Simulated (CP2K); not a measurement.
# NEXAFS of cyclopropane from linear-response TDDFT, part 2 of 2

Where do the core excitations of cyclopropane lie (C K edge), and which settings decide that?

CP2K 2026.2; core excitations of cyclopropane by linear-response TDDFT with core-valence separation.

So far. Step 4 (GW2X correction, C K edge): Against PBEh(45%) in aug-cc-pVDZ, the leading line moves by +6.01 eV, to 290.26 eV. Step 5 (Another functional, C K edge): For C1 the rule picks another line of the list in the two runs, so no shift is given.

**6. Another basis, C K edge**

Level of this step: core excitations by linear-response TDDFT with core-valence separation, all-electron GAPW, PBEh(45%) (CP2K).

Changed: basis from aug-cc-pVDZ to 6-31G*.

run.inp reads:

```
&GLOBAL
  PROJECT mol
  RUN_TYPE ENERGY
  PRINT_LEVEL LOW
  PREFERRED_DIAG_LIBRARY SCALAPACK
&END GLOBAL
&FORCE_EVAL
  &DFT
    BASIS_SET_FILE_NAME EMSL_BASIS_SETS
    POTENTIAL_FILE_NAME POTENTIAL
    AUTO_BASIS RI_XAS MEDIUM
    CHARGE 0
    &MGRID
      CUTOFF 300
      REL_CUTOFF 50
      NGRIDS 5
    &END MGRID
    &QS
      METHOD GAPW
    &END QS
    &POISSON
      PERIODIC NONE
      PSOLVER WAVELET
    &END POISSON
    &SCF
      SCF_GUESS ATOMIC
      EPS_SCF 1.0E-07
      MAX_SCF 60
    &END SCF
    &XC
      &XC_FUNCTIONAL
        &HYB_GGA_XC_PBEH
          _BETA 0.45
        &END HYB_GGA_XC_PBEH
      &END XC_FUNCTIONAL
      &HF
        FRACTION 0.45
        &MEMORY
          MAX_MEMORY 3000
        &END MEMORY
      &END HF
    &END XC
    &XAS_TDP
      &DONOR_STATES
        DEFINE_EXCITED BY_INDEX
        ATOM_LIST 1
        STATE_TYPES 1s
        N_SEARCH 3
        LOCALIZE
      &END DONOR_STATES
      TAMM_DANCOFF T
      N_EXCITED 30
      GRID C 150 200
      &KERNEL
        RI_REGION 3
        &XC_FUNCTIONAL
          &HYB_GGA_XC_PBEH
            _BETA 0.45
          &END HYB_GGA_XC_PBEH
        &END XC_FUNCTIONAL
        &EXACT_EXCHANGE
          FRACTION 0.45
        &END EXACT_EXCHANGE
      &END KERNEL
    &END XAS_TDP
    &LOCALIZE
    &END LOCALIZE
  &END DFT
  &SUBSYS
    &CELL
      ABC 11 11 11
      PERIODIC NONE
    &END CELL
    &TOPOLOGY
      &CENTER_COORDINATES
      &END CENTER_COORDINATES
    &END TOPOLOGY
    &COORD
      C     0.856901    0.156113    0.059455
      C    -0.285047   -0.801412   -0.195990
      C    -0.572651    0.644792    0.135842
      H     1.411242    0.054125    0.991491
      H     1.460643    0.472228   -0.789999
      H    -0.452114   -1.135262   -1.218999
      H    -0.500066   -1.552700    0.562700
      H    -0.983709    0.871947    1.118480
      H    -0.935199    1.290171   -0.662981
    &END COORD
    &KIND C
      BASIS_SET 6-31G*
      POTENTIAL ALL
    &END KIND
    &KIND H
      BASIS_SET 6-31G*
      POTENTIAL ALL
    &END KIND
  &END SUBSYS
&END FORCE_EVAL
```

On the command line:

```console
> OMP_NUM_THREADS=2 cp2k.psmp -i run.inp -o run.out
```

Numbers of over 12 decimals in the logs are rounded to 6 here.

What it wrote:

```text
 [... SCF ...]
 Total energy:                                              -117.765376
 [...]
  # Start of calculations for donor state of type 1s for atom   1 of kind C
    The following localized MO(s) have been associated with the donor state(s)
    based on the overlap with the components of a minimal STO basis:
                                             Spin   MO index     overlap(sum)
                                                1          3          0.99773
    The next best overlap for spin 1 is 0.00000 for MO with index    1
    Mulliken population analysis retricted to the associated MO(s) yields:
                                                  Spin  MO index     charge
                                                     1         3      0.998
    Calculations done:
    First singlet XAS excitation energy (eV):                285.290119
  !===========================================================================!
  !     End of TDDFPT driven X-rays absorption spectroscopy calculations      !
  !===========================================================================!
 ENERGY| Total FORCE_EVAL ( QS ) energy [hartree]           -117.765376
```

It took 11 s on 2 threads of Arm Neoverse V2, shared host; peak memory 0.97 GiB.

For C1 the rule picks another line of the list in the two runs, so no shift is given.

| atom | energy (eV) | states | strength, one atom |
| --- | --- | --- | --- |
| C1 (bonded to 2 C and 2 H), 3 alike | 285.29 | 1 | 0.0299 |
|  | 285.35 | 1 | 0.0429 |
|  | 285.56 | 1 | 0.0149 |
|  | 287.28 | 1 | 0.0044 |

**7. Full TDDFT, C K edge**

Changed: the Tamm–Dancoff approximation dropped. The orbitals of the earlier run with this functional and basis are copied in, so most of the SCF is skipped.

run.inp reads:

```
&GLOBAL
  PROJECT mol
  RUN_TYPE ENERGY
  PRINT_LEVEL LOW
  PREFERRED_DIAG_LIBRARY SCALAPACK
&END GLOBAL
&FORCE_EVAL
  &DFT
    BASIS_SET_FILE_NAME EMSL_BASIS_SETS
    POTENTIAL_FILE_NAME POTENTIAL
    AUTO_BASIS RI_XAS MEDIUM
    CHARGE 0
    &MGRID
      CUTOFF 300
      REL_CUTOFF 50
      NGRIDS 5
    &END MGRID
    &QS
      METHOD GAPW
    &END QS
    &POISSON
      PERIODIC NONE
      PSOLVER WAVELET
    &END POISSON
    &SCF
      SCF_GUESS RESTART
      EPS_SCF 1.0E-07
      MAX_SCF 60
    &END SCF
    &XC
      &XC_FUNCTIONAL
        &HYB_GGA_XC_PBEH
          _BETA 0.45
        &END HYB_GGA_XC_PBEH
      &END XC_FUNCTIONAL
      &HF
        FRACTION 0.45
        &MEMORY
          MAX_MEMORY 3000
        &END MEMORY
      &END HF
    &END XC
    &XAS_TDP
      &DONOR_STATES
        DEFINE_EXCITED BY_INDEX
        ATOM_LIST 1
        STATE_TYPES 1s
        N_SEARCH 3
        LOCALIZE
      &END DONOR_STATES
      TAMM_DANCOFF F
      N_EXCITED 30
      GRID C 150 200
      &KERNEL
        RI_REGION 3
        &XC_FUNCTIONAL
          &HYB_GGA_XC_PBEH
            _BETA 0.45
          &END HYB_GGA_XC_PBEH
        &END XC_FUNCTIONAL
        &EXACT_EXCHANGE
          FRACTION 0.45
        &END EXACT_EXCHANGE
      &END KERNEL
    &END XAS_TDP
    &LOCALIZE
    &END LOCALIZE
  &END DFT
  &SUBSYS
    &CELL
      ABC 11 11 11
      PERIODIC NONE
    &END CELL
    &TOPOLOGY
      &CENTER_COORDINATES
      &END CENTER_COORDINATES
    &END TOPOLOGY
    &COORD
      C     0.856901    0.156113    0.059455
      C    -0.285047   -0.801412   -0.195990
      C    -0.572651    0.644792    0.135842
      H     1.411242    0.054125    0.991491
      H     1.460643    0.472228   -0.789999
      H    -0.452114   -1.135262   -1.218999
      H    -0.500066   -1.552700    0.562700
      H    -0.983709    0.871947    1.118480
      H    -0.935199    1.290171   -0.662981
    &END COORD
    &KIND C
      BASIS_SET aug-cc-pVDZ
      POTENTIAL ALL
    &END KIND
    &KIND H
      BASIS_SET aug-cc-pVDZ
      POTENTIAL ALL
    &END KIND
  &END SUBSYS
&END FORCE_EVAL
```

What it wrote:

```text
 [... SCF ...]
 Total energy:                                              -117.780891
 [...]
  # Start of calculations for donor state of type 1s for atom   1 of kind C
    The following localized MO(s) have been associated with the donor state(s)
    based on the overlap with the components of a minimal STO basis:
                                             Spin   MO index     overlap(sum)
                                                1          3          0.99168
    The next best overlap for spin 1 is 0.00000 for MO with index    1
    Mulliken population analysis retricted to the associated MO(s) yields:
                                                  Spin  MO index     charge
                                                     1         3      0.991
    Calculations done:
    First singlet XAS excitation energy (eV):                283.951727
  !===========================================================================!
  !     End of TDDFPT driven X-rays absorption spectroscopy calculations      !
  !===========================================================================!
 ENERGY| Total FORCE_EVAL ( QS ) energy [hartree]           -117.780891
```

It took 8.8 s on 2 threads; peak memory 1.2 GiB; 15 s of CPU time.

Against PBEh(45%) in aug-cc-pVDZ, the leading lines stay where they were.

**8. Another input, C K edge**

In this try the input is made faulty on purpose, to show what that does.

run.inp reads:

```
&GLOBAL
  PROJECT mol
  RUN_TYPE ENERGY
  PRINT_LEVEL LOW
  PREFERRED_DIAG_LIBRARY SCALAPACK
&END GLOBAL
&FORCE_EVAL
  &DFT
    BASIS_SET_FILE_NAME EMSL_BASIS_SETS
    POTENTIAL_FILE_NAME POTENTIAL
    AUTO_BASIS RI_XAS MEDIUM
    CHARGE 0
    &MGRID
      CUTOFF 300
      REL_CUTOFF 50
      NGRIDS 5
    &END MGRID
    &QS
      METHOD GAPW
    &END QS
    &POISSON
      PERIODIC NONE
      PSOLVER WAVELET
    &END POISSON
    &SCF
      SCF_GUESS RESTART
      EPS_SCF 1.0E-07
      MAX_SCF 60
    &END SCF
    &XC
      &XC_FUNCTIONAL
        &HYB_GGA_XC_PBEH
          _BETA 0.45
        &END HYB_GGA_XC_PBEH
      &END XC_FUNCTIONAL
      &HF
        FRACTION 0.45
        &MEMORY
          MAX_MEMORY 3000
        &END MEMORY
      &END HF
    &END XC
    &XAS_TDP
      &DONOR_STATES
        DEFINE_EXCITED BY_INDEX
        ATOM_LIST 1
        STATE_TYPES 1s
        N_SEARCH 3
        LOCALIZE
      &END DONOR_STATES
      TAMM_DANCOFF T
      N_EXCITED 30
      GRID C 150 200
      &KERNEL
        RI_REGION 3
        &XC_FUNCTIONAL
          &HYB_GGA_XC_PBEH
            _BETA 0.45
          &END HYB_GGA_XC_PBEH
        &END XC_FUNCTIONAL
      &END KERNEL
    &END XAS_TDP
    &LOCALIZE
    &END LOCALIZE
  &END DFT
  &SUBSYS
    &CELL
      ABC 11 11 11
      PERIODIC NONE
    &END CELL
    &TOPOLOGY
      &CENTER_COORDINATES
      &END CENTER_COORDINATES
    &END TOPOLOGY
    &COORD
      C     0.856901    0.156113    0.059455
      C    -0.285047   -0.801412   -0.195990
      C    -0.572651    0.644792    0.135842
      H     1.411242    0.054125    0.991491
      H     1.460643    0.472228   -0.789999
      H    -0.452114   -1.135262   -1.218999
      H    -0.500066   -1.552700    0.562700
      H    -0.983709    0.871947    1.118480
      H    -0.935199    1.290171   -0.662981
    &END COORD
    &KIND C
      BASIS_SET aug-cc-pVDZ
      POTENTIAL ALL
    &END KIND
    &KIND H
      BASIS_SET aug-cc-pVDZ
      POTENTIAL ALL
    &END KIND
  &END SUBSYS
&END FORCE_EVAL
```

What it wrote:

```text
 [... SCF ...]
 Total energy:                                              -117.780891
 [...]
  # Start of calculations for donor state of type 1s for atom   1 of kind C
    The following localized MO(s) have been associated with the donor state(s)
    based on the overlap with the components of a minimal STO basis:
                                             Spin   MO index     overlap(sum)
                                                1          3          0.99168
    The next best overlap for spin 1 is 0.00000 for MO with index    1
    Mulliken population analysis retricted to the associated MO(s) yields:
                                                  Spin  MO index     charge
                                                     1         3      0.991
    Calculations done:
    First singlet XAS excitation energy (eV):                286.281330
  !===========================================================================!
  !     End of TDDFPT driven X-rays absorption spectroscopy calculations      !
  !===========================================================================!
 ENERGY| Total FORCE_EVAL ( QS ) energy [hartree]           -117.780891
```

Run time: 8.7 s. Hardware: 2 threads; peak memory 1.2 GiB; 15 s of CPU time.

The input has a fault: exact exchange is left out of the kernel though the ground state has it. For C1 the rule picks another line of the list in the two runs, so no shift is given.

Exact exchange in the kernel carries most of the electron–hole attraction. Without it the lines fall back towards bare orbital-energy differences, higher up and mixed.

| atom | energy (eV) | states | strength, one atom |
| --- | --- | --- | --- |
| C1 (bonded to 2 C and 2 H), 3 alike | 289.26 | 2 | 0.0056 |
|  | 290.31 | 1 | 0.0032 |
|  | 291.67 | 1 | 0.0149 |
|  | 292.93 | 1 | 0.0050 |

**9. The C K edge level by level**

| level | exact exchange (%) | C1 (eV) |
| --- | --- | --- |
| PBE | 0 | 271.58* |
| PBEh(45%) | 45 | 284.25* |
| PBEh(45%) + GW2X | 45 | 290.26* |

Leading lines; a star marks one with a weaker line over the strength cut below it.

**10. What came out**

* C 1s ionisation energy, PBEh(45%) + GW2X: C1 291.82 eV
* C K edge, leading lines, PBEh(45%) + GW2X: C1 290.26 eV

In words: Lines are vertical, at one geometry, with no vibrational structure. GW2X ionisation energies and lines can be off by 1 to 2 eV either way, and a good line position may hide errors that cancel. These values hold no scalar relativity, about 0.1 eV for C 1s. Rydberg lines, and the discretised continuum above threshold, depend on the basis and the box.

[Banner, clock and machine lines of the logs are left out without a mark of their own.]

[Logs are printed without paths, hosts, clocks, repeated set-up lines and the standing remarks that a program may print on its own settings, such as how far it seeks lower states.]

[Hosts, paths, dates, database ids (printed as entryN), source tags and the programs' standing remarks are cut or masked in the printed files.]
